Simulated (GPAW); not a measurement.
# Ir(100): dipole along the normal against field, fitted and tested on a withheld row

System: Ir(100), 8 Ir in the cell. Cell as run: a = 2.715, b = 2.715, c = 29.440 Å, angles 90.0, 90.0, 90.0°, 8 atoms. From the study “Screening of a field by a 8-layer slab of Ir(100)”.

Method: GPAW, PAW setups; slab in vacuum, relaxation; induced dipole against applied field (GPAW 26.7.0). Settings shared by all rows: cutoff 400 eV. The in-plane lattice was kept as typed, which isn't the functional's own and leaves some strain; spin-orbit coupling and temperature are left out.

Results; the value marked ? is withheld:

| field (V/Å) | dipole along the normal (e·Å) |
| --- | --- |
| -0.2 | -0.1368 |
| -0.1 | -0.0684 |
| -0.05 | -0.0343 |
| 0 | 0.0000 |
| 0.05 | 0.0342 |
| 0.1 | ? |
| 0.2 | 0.1367 |
| 0.3 | 0.2051 |

**Question.** Fit the rows given and predict the dipole along the normal at field = 0.1 V/Å.

**Law.** In a weak field the induced dipole is proportional to the field, so the points should lie on a straight line whose intercept is the permanent dipole. In symbols, p = c0 + c1 F, with dipole along the normal in e·Å.

**Fit.** Least squares on 7 rows: the means are 0.0285714 for F and 0.0195 for the value; the sums about the means are Sxx = 0.179286 and Sxy = 0.122595. So c1 = Sxy/Sxx = 0.683797 and c0 = 0.0195 − c1 × 0.0285714 = -3.7052e-5.

| field (V/Å) | computed | fit | computed − fit |
| --- | --- | --- | --- |
| -0.2 | -0.1368 | -0.13680 | 0.00000 |
| -0.1 | -0.0684 | -0.06842 | 0.00002 |
| -0.05 | -0.0343 | -0.03423 | -0.00007 |
| 0 | 0.0000 | -0.00004 | 0.00004 |
| 0.05 | 0.0342 | 0.03415 | 0.00005 |
| 0.2 | 0.1367 | 0.13672 | -0.00002 |
| 0.3 | 0.2051 | 0.20510 | 0.00000 |

The slope, 0.684 e Å²/V, is the response of the cell; times 14.40 eV Å it is a polarisability volume α of 9.85 Å³. Over the cell's area of 7.373 Å², 4πα/A = 16.8 Å, which in a slab model is d (1 − 1/ε).

**Prediction.** At field = 0.1 V/Å the law predicts 0.06834 e·Å. The computed value is 0.0683 e·Å, within one unit of its last digit of the prediction. The row lies between fitted rows, so this is an interpolation. The miss is of the size of the rounding of the printed values.

Measured cost of this study's runs, whether or not they are used above (GPAW, whole script, PBE, Ir, 8 atoms, k-mesh 12×12, cutoff 400 eV): 8 runs, 4.1 to 18 min each, on 1 thread of Intel Xeon 6975P-C (Granite Rapids), shared host.

[Hosts, paths, dates, database ids (printed as entryN), source tags and the programs' standing remarks are cut or masked in the printed files.]
